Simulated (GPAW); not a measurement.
Consider wurtzite (AlN)1-x(ScN)x, x = 0.5.

```cif
data_structure
_symmetry_space_group_name_H-M 'P 1'
_symmetry_Int_Tables_number 1
_cell_length_a 6.6020
_cell_length_b 5.7175
_cell_length_c 5.2810
_cell_angle_alpha 90.000
_cell_angle_beta 90.000
_cell_angle_gamma 90.000
_cell_volume 199.34
loop_
_atom_site_label
_atom_site_type_symbol
_atom_site_fract_x
_atom_site_fract_y
_atom_site_fract_z
_atom_site_occupancy
Sc1 Sc 0.00930 0.00996 0.00281 1
N2 N 0.01581 0.35476 0.13575 1
Al3 Al 0.00549 0.33758 0.49905 1
N4 N 0.00386 0.01813 0.60123 1
Al5 Al 0.25622 0.49186 0.00171 1
N6 N 0.26850 0.81530 0.09921 1
Sc7 Sc 0.25607 0.82567 0.50385 1
N8 N 0.25210 0.47679 0.63440 1
Al9 Al 0.49481 0.00319 0.99820 1
N10 N 0.48108 0.31496 0.13450 1
Al11 Al 0.49382 0.32578 0.50183 1
N12 N 0.49724 0.01881 0.63668 1
Sc13 Sc 0.74288 0.49466 0.00794 1
N14 N 0.73769 0.84897 0.10064 1
Sc15 Sc 0.74585 0.83973 0.50306 1
N16 N 0.74762 0.48011 0.59933 1
```

Absorber: atom 2, with 1 Al at 1.91 Å, 1 Al at 1.92 Å, 1 Sc at 2.08 Å and 1 Sc at 2.09 Å (distorted tetrahedral). Method: GPAW, PBE, excited-electron core hole (neutral cell), 16-atom cell with 5.3 Å between holes, 4×4×4 k points, dipole transitions, Gaussian full width 0.9 eV up to 4 eV, rising linearly to 3.5 eV at 25 eV.

Q: What does the N K edge look like?

Main maxima up to 24 eV above the zero (height): 1.5 eV (1.41), 6.5 eV (1.99) and 21.5 eV (1.10). A K edge sees empty p states; the first features are N p mixed into the empty d states of the Sc neighbours, and the broad ones above probably into the cations' higher empty bands. The total-energy difference is 405.40 eV. One term is added: -7.82 eV, since the hole is spin-paired here and a spin-polarised one costs that much less in the free atom (computed apart). The photon energy is then 397.58 eV. The functional leaves an error of a few eV in such absolute values.

The N K spectrum (energy from the bottom of the conduction band, which holds the excited electron; intensity scaled to a mean of 1 over the first 20 eV):

```
E (eV)  isotropic  ε ∥ x  ε ∥ y  ε ∥ z
  -2.0       0.00   0.00   0.00   0.00
  -1.5       0.00   0.00   0.00   0.00
  -1.0       0.00   0.00   0.00   0.00
  -0.5       0.05   0.05   0.03   0.06
   0.0       0.36   0.40   0.29   0.38
   0.5       0.93   0.99   0.88   0.92
   1.0       1.32   1.03   1.30   1.64
   1.5       1.41   0.99   1.26   1.98
   2.0       1.39   1.43   1.22   1.51
   2.5       1.19   1.47   1.09   1.01
   3.0       0.92   0.92   0.95   0.90
   3.5       0.96   0.68   1.26   0.94
   4.0       1.17   0.77   1.55   1.19
   4.5       1.36   1.20   1.46   1.41
   5.0       1.63   1.61   1.51   1.76
   5.5       1.78   1.72   1.61   2.01
   6.0       1.85   2.07   1.54   1.93
   6.5       1.99   2.46   1.56   1.94
   7.0       1.83   2.19   1.47   1.84
   7.5       1.54   1.62   1.32   1.68
   8.0       1.40   1.34   1.36   1.50
   8.5       1.33   1.36   1.44   1.19
   9.0       1.24   1.43   1.39   0.90
   9.5       1.11   1.33   1.25   0.76
  10.0       0.94   1.04   1.05   0.74
  10.5       0.79   0.74   0.89   0.75
  11.0       0.71   0.57   0.80   0.76
  11.5       0.66   0.53   0.73   0.72
  12.0       0.61   0.54   0.66   0.65
  12.5       0.57   0.55   0.57   0.58
  13.0       0.52   0.53   0.50   0.54
  13.5       0.49   0.49   0.46   0.53
  14.0       0.48   0.46   0.45   0.53
  14.5       0.48   0.45   0.45   0.53
  15.0       0.48   0.46   0.45   0.53
  15.5       0.49   0.48   0.46   0.53
  16.0       0.51   0.49   0.46   0.56
  16.5       0.54   0.53   0.46   0.62
  17.0       0.58   0.58   0.47   0.70
  17.5       0.65   0.66   0.49   0.80
  18.0       0.73   0.75   0.52   0.91
  18.5       0.81   0.84   0.57   1.01
  19.0       0.88   0.91   0.63   1.10
  19.5       0.95   0.96   0.71   1.19
  20.0       1.01   0.99   0.78   1.27
  20.5       1.06   1.00   0.85   1.33
  21.0       1.09   1.00   0.90   1.36
  21.5       1.10   0.99   0.94   1.35
  22.0       1.09   0.98   0.96   1.32
  22.5       1.06   0.97   0.96   1.27
  23.0       1.03   0.96   0.94   1.20
  23.5       1.00   0.95   0.92   1.12
  24.0       0.96   0.94   0.90   1.04
  24.5       0.92   0.93   0.88   0.95
  25.0       0.88   0.92   0.87   0.86
  25.5       0.85   0.91   0.86   0.77
  26.0       0.82   0.90   0.86   0.69
  26.5       0.79   0.89   0.86   0.62
  27.0       0.77   0.88   0.85   0.57
  27.5       0.74   0.86   0.83   0.54
  28.0       0.72   0.83   0.80   0.52
```

The holes are only 5.3 Å apart, so the shape is probably not converged with cell size; no larger cell was run here. The mesh is coarse (0.30 Å⁻¹ between points), so small maxima may be mesh ripples.

Measured cost of the runs behind these results (GPAW, PBE, ScAlN2, 16 atoms, cutoff 500 eV), all on 4 MPI ranks of Intel Xeon at 2.70GHz, shared host:

| run | k-mesh | spectrum's k-mesh | empty bands | core hole | wall time |
| --- | --- | --- | --- | --- | --- |
| SCF | 4×5×5 | – | – | – | 3.6 min |
| core-level spectrum | 3×3×3 | 4×4×4 | 124 | XCH | 3.3 min |

[Banner, clock and machine lines of the logs are left out without a mark of their own.]

[Logs are printed without paths, hosts, clocks, repeated set-up lines and the standing remarks that a program may print on its own settings, such as how far it seeks lower states.]

[Hosts, paths, dates, database ids (printed as entryN), source tags and the programs' standing remarks are cut or masked in the printed files.]

[Lists of maxima count a maximum above −3 eV only where it reaches 4 % of the highest in the window and stands out from its surroundings by 2 % of it (1.5 % where it reaches 55 %); shoulders and weaker maxima are passed over, and of the rest the first, up to two pre-edge ones and the few strongest are named.]
